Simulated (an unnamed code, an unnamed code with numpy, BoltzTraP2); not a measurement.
# Carriers in Al2SbP (invented, CuAu-ordered zincblende type), part 4 of 4

Wanted: the gap, valleys, effective masses and constant-relaxation-time transport of Al2SbP (invented, CuAu-ordered zincblende type).

unnamed code; DFT LDA, scalar-relativistic, plane waves, PAW.

So far, gap on the ground-state mesh (eV): step 2 (a first look on a coarse mesh) 0.887; step 3 (relaxing cell and atoms, k-mesh 6×6×4) 0.543; step 4 (relaxing cell and atoms, k-mesh 10×10×6, smearing width 0.02 eV) 0.547; step 7 (k-mesh 10×10×6, smearing width 0.01 eV, other band count) 0.547. Also hole density-of-states mass at 300 K (m_e): step 8 (transport from the interpolated bands) 1.25.

### Step 9. BoltzTraP2 (continued)

Resolved: 1.6 or more steps of the interpolation mesh to the thermal or Fermi wavevector, and some 400 points in the thermal shell; interpolated between the rows of .condtens and .halltens to the stated doping; y agrees with x. Transport, by row, the first 40 of 48 rows:

```csv
T (K),"doping (cm^-3, + holes)",mu - E_VBM (eV),S x (uV/K),S z (uV/K),sigma/tau x (1/(Ω m s)),sigma/tau z (1/(Ω m s)),kappa_e/tau x (W/(m K s)),kappa_e/tau z (W/(m K s)),"R_H xyz, B along z (cm³/C)",resolved by the mesh
200,-1.00e21,1.121,10.9,44.8,5.64e19,4.39e19,2.96e14,2.91e14,-0.00341,yes
200,-3.00e20,0.8685,-31.8,-61.7,1.88e19,2.20e19,1.09e14,1.20e14,-0.02,no
200,-1.00e20,0.7243,-37.4,-55,8.19e18,9.35e18,3.45e13,5.35e13,-0.0608,no
200,-3.00e19,0.6346,-88.3,-93,2.74e18,3.76e18,1.10e13,1.45e13,-0.208,no
200,-1.00e19,0.5866,-141,-124.8,8.99e17,1.28e18,3.91e12,6.23e12,-0.672,no
200,-1.00e18,0.5309,-321.9,-308.7,8.88e16,1.46e17,3.59e11,4.56e11,-7.05,no
200,1.00e18,0.051,510.7,442.1,6.46e16,5.73e16,2.33e11,2.00e11,0.966,no
200,1.00e19,0.0078,310.5,247.4,7.03e17,5.66e17,2.42e12,2.07e12,0.116,no
200,3.00e19,-0.0185,211.5,163.1,2.44e18,1.63e18,7.69e12,6.39e12,0.0535,no
200,1.00e20,-0.0607,89.5,94.4,9.52e18,4.83e18,3.21e13,2.02e13,0.0241,no
200,3.00e20,-0.13,69.7,49.8,2.23e19,1.27e19,1.17e14,5.72e13,0.00406,no
200,1.00e21,-0.2546,45.6,39.9,6.31e19,3.36e19,3.65e14,1.57e14,0.00141,no
400,-1.00e21,1.12,-27.1,-10,5.89e19,5.41e19,6.07e14,6.27e14,-0.00328,yes
400,-3.00e20,0.8627,-52.5,-52.8,2.02e19,2.36e19,1.99e14,2.19e14,-0.0181,no
400,-1.00e20,0.7165,-84.6,-81.4,7.68e18,9.94e18,7.01e13,8.66e13,-0.0625,no
400,-3.00e19,0.6198,-148.5,-143,2.54e18,3.44e18,2.09e13,2.74e13,-0.215,no
400,-1.00e19,0.5619,-227.6,-218.4,8.68e17,1.21e18,6.88e12,9.60e12,-0.656,no
400,-1.00e18,0.4722,-417.5,-405.2,8.75e16,1.27e17,6.83e11,9.63e11,-6.66,no
400,1.00e18,0.1366,565.2,538,8.03e16,4.94e16,5.69e11,3.71e11,1.93,yes
400,1.00e19,0.0551,366.5,342.1,8.12e17,4.89e17,5.76e12,3.63e12,0.196,yes
400,3.00e19,0.0125,271.3,252.2,2.48e18,1.44e18,1.81e13,1.09e13,0.0675,yes
400,1.00e20,-0.0441,171.7,163.2,8.27e18,4.49e18,6.85e13,3.64e13,0.0212,no
400,3.00e20,-0.1193,111.3,100.9,2.31e19,1.20e19,2.17e14,1.08e14,0.00513,no
400,1.00e21,-0.2428,79.2,65.5,6.74e19,3.23e19,7.23e14,3.15e14,0.00134,yes
600,-1.00e21,1.115,-50.6,-39.5,5.96e19,5.68e19,9.08e14,8.88e14,-0.00319,yes
600,-3.00e20,0.854,-77.4,-67.4,2.02e19,2.32e19,2.88e14,3.17e14,-0.0176,yes
600,-1.00e20,0.7031,-123,-113.1,7.50e18,9.53e18,9.99e13,1.18e14,-0.0611,no
600,-3.00e19,0.5959,-199,-189.8,2.42e18,3.21e18,3.00e13,3.71e13,-0.212,yes
600,-1.00e19,0.5238,-283.4,-273.5,8.26e17,1.12e18,1.02e13,1.28e13,-0.644,yes
600,-1.00e18,0.3997,-420,-440.8,9.07e16,1.22e17,4.86e12,3.41e12,-5.67,yes
600,1.00e18,0.2366,557.7,461.2,8.64e16,5.11e16,5.10e12,5.56e12,1.34,yes
600,1.00e19,0.1183,423.4,403.6,7.91e17,4.36e17,1.04e13,5.68e12,0.185,yes
600,3.00e19,0.0582,330.8,313.3,2.37e18,1.29e18,3.04e13,1.55e13,0.0619,yes
600,1.00e20,-0.0152,233.6,219.2,7.81e18,4.12e18,1.05e14,5.08e13,0.0181,yes
600,3.00e20,-0.0998,161,147,2.24e19,1.13e19,3.21e14,1.49e14,0.00511,no
600,1.00e21,-0.2272,111.2,94.7,6.78e19,3.11e19,9.78e14,4.25e14,0.00118,yes
800,-1.00e21,1.105,-70.3,-58.3,5.97e19,5.71e19,1.24e15,1.16e15,-0.00317,yes
800,-3.00e20,0.8417,-102.6,-88.7,2.00e19,2.26e19,3.82e14,4.08e14,-0.017,yes
800,-1.00e20,0.684,-157.2,-143.9,7.30e18,9.04e18,1.31e14,1.47e14,-0.0591,yes
800,-3.00e19,0.5638,-238.5,-227,2.32e18,2.99e18,4.30e13,4.75e13,-0.205,yes
```

Where its mesh resolves the carriers it lies within 3 µV/K of the own sums, in the mean over directions.

### Step 10. Outcome

- gap: 0.547 eV, indirect
- valence-band maximum: Γ
- conduction-band minimum: M
- electron masses (mₑ): 0.173, 0.34, 0.34
- hole masses along [100], from the top branch down (mₑ): 8.04, 0.0969
- hole masses along [001], from the top branch down (mₑ): 0.462, 0.462
- Seebeck coefficient at 300 K, p-type 1e19 cm⁻³ (x, y, z): 329, 329, 302 µV/K

In words: Al2SbP (invented, CuAu-ordered zincblende type) has an indirect gap of 0.55 eV at this level, from Γ to M, with conductivity masses of 0.26 mₑ (from the curvature) for electrons and 0.40 mₑ (thermal average) for holes. The conduction valley is anisotropic: its heaviest mass is 2.0 times its lightest. A second conduction valley lies only 0.011 eV higher, about kT at 300 K or less and within the error of the functional, so it shares the electrons and the place of the minimum is not settled. The valence top is 2-fold degenerate, so holes have several branches whose masses depend on direction. At 1e20 cm⁻³ and 300 K the power factor over τ is larger for holes, by a factor of 4.2; equal relaxation times are assumed, which favours heavy bands. At low doping and high temperature, carriers excited across this gap cut the Seebeck coefficient and raise the Lorenz number. BoltzTraP2 and the finer own interpolation differ by 1 µV/K in the median over 10 shared points, 2 at most. Between 1e17 and 1e18 cm⁻³ the Seebeck coefficient of holes falls by 198 µV/K, the (k/e) ln 10 = 198 µV/K a decade of a non-degenerate gas. The order of the valleys is fragile: by their volume potentials in LDA the Γ valley drops below the M valley at a volume change of about +0.6 %. Semilocal functionals usually give gaps that are too small, and light masses that are too light along with them. Spin–orbit coupling is left out, which can shift and split bands of the heavier elements. The structure was built on a prototype and is not known to exist; its stability against other structures was not tested.

Wall times in the study that this comes from, which may hold more runs than are used here (Al2SbP, 4 atoms), all on 2 threads of Intel Xeon Platinum 8375C at 2.90GHz (Ice Lake), shared host:

| program | run | level | k-mesh | cutoff | dense mesh | runs | wall time |
| --- | --- | --- | --- | --- | --- | --- | --- |
| unnamed code | SCF | LDA | 4×4×4 to 10×10×6 | 420 eV | – | 4 | 1.2 to 37 s each |
| unnamed code | cell relaxation | LDA | 6×6×4 to 10×10×6 | 420 eV | – | 3 | 8.9 to 30 s each |
| unnamed code | SCF, dense-mesh levels and bands, from a saved state | LDA | 10×10×6 | 420 eV | 14×14×10 | 1 | 18 s |
| unnamed code | SCF and states at listed k-points, from a saved state | LDA | 10×10×6 | 420 eV | – | 1 | 19 s |
| BoltzTraP2 | BoltzTraP2 interpolation and integration | LDA | – | – | 14×14×10 | 1 | 5.8 s |
| unnamed code | relaxation of atoms and states at listed k-points | LDA | 8×8×6 | 420 eV | – | 6 | 14 to 27 s each |
| unnamed code | DFPT phonons | LDA | 10×10×6 | 420 eV | – | 1 | 3 min |
| unnamed code | SCF | PBE, spin-orbit | 10×10×6 | 420 eV | – | 1 | 29 s |
| unnamed code | SCF, dense-mesh levels and bands, from a saved state | PBE, spin-orbit | 10×10×6 | 420 eV | 12×12×10 | 1 | 88 s |
| unnamed code | SCF and states at listed k-points, from a saved state | PBE, spin-orbit | 10×10×6 | 420 eV | – | 1 | 1.8 min |
| BoltzTraP2 | BoltzTraP2 interpolation and integration | PBE, spin-orbit | – | – | 12×12×10 | 1 | 4.4 s |
| unnamed code | SCF | r2SCAN | 10×10×6 | 500 eV | – | 1 | 14 s |
| unnamed code | SCF, dense-mesh levels and bands, from a saved state | r2SCAN | 10×10×6 | 500 eV | 12×12×10 | 1 | 30 s |
| unnamed code | SCF and states at listed k-points, from a saved state | r2SCAN | 10×10×6 | 500 eV | – | 1 | 37 s |
| BoltzTraP2 | BoltzTraP2 interpolation and integration | r2SCAN | – | – | 12×12×10 | 1 | 4.1 s |

[Launcher and loader lines and one remark on files are left out of these logs.]

[Logs are printed without paths, hosts, clocks, repeated set-up lines and the standing remarks that a program may print on its own settings, such as how far it seeks lower states.]

[Hosts, paths, dates, database ids (printed as entryN), source tags and the programs' standing remarks are cut or masked in the printed files.]
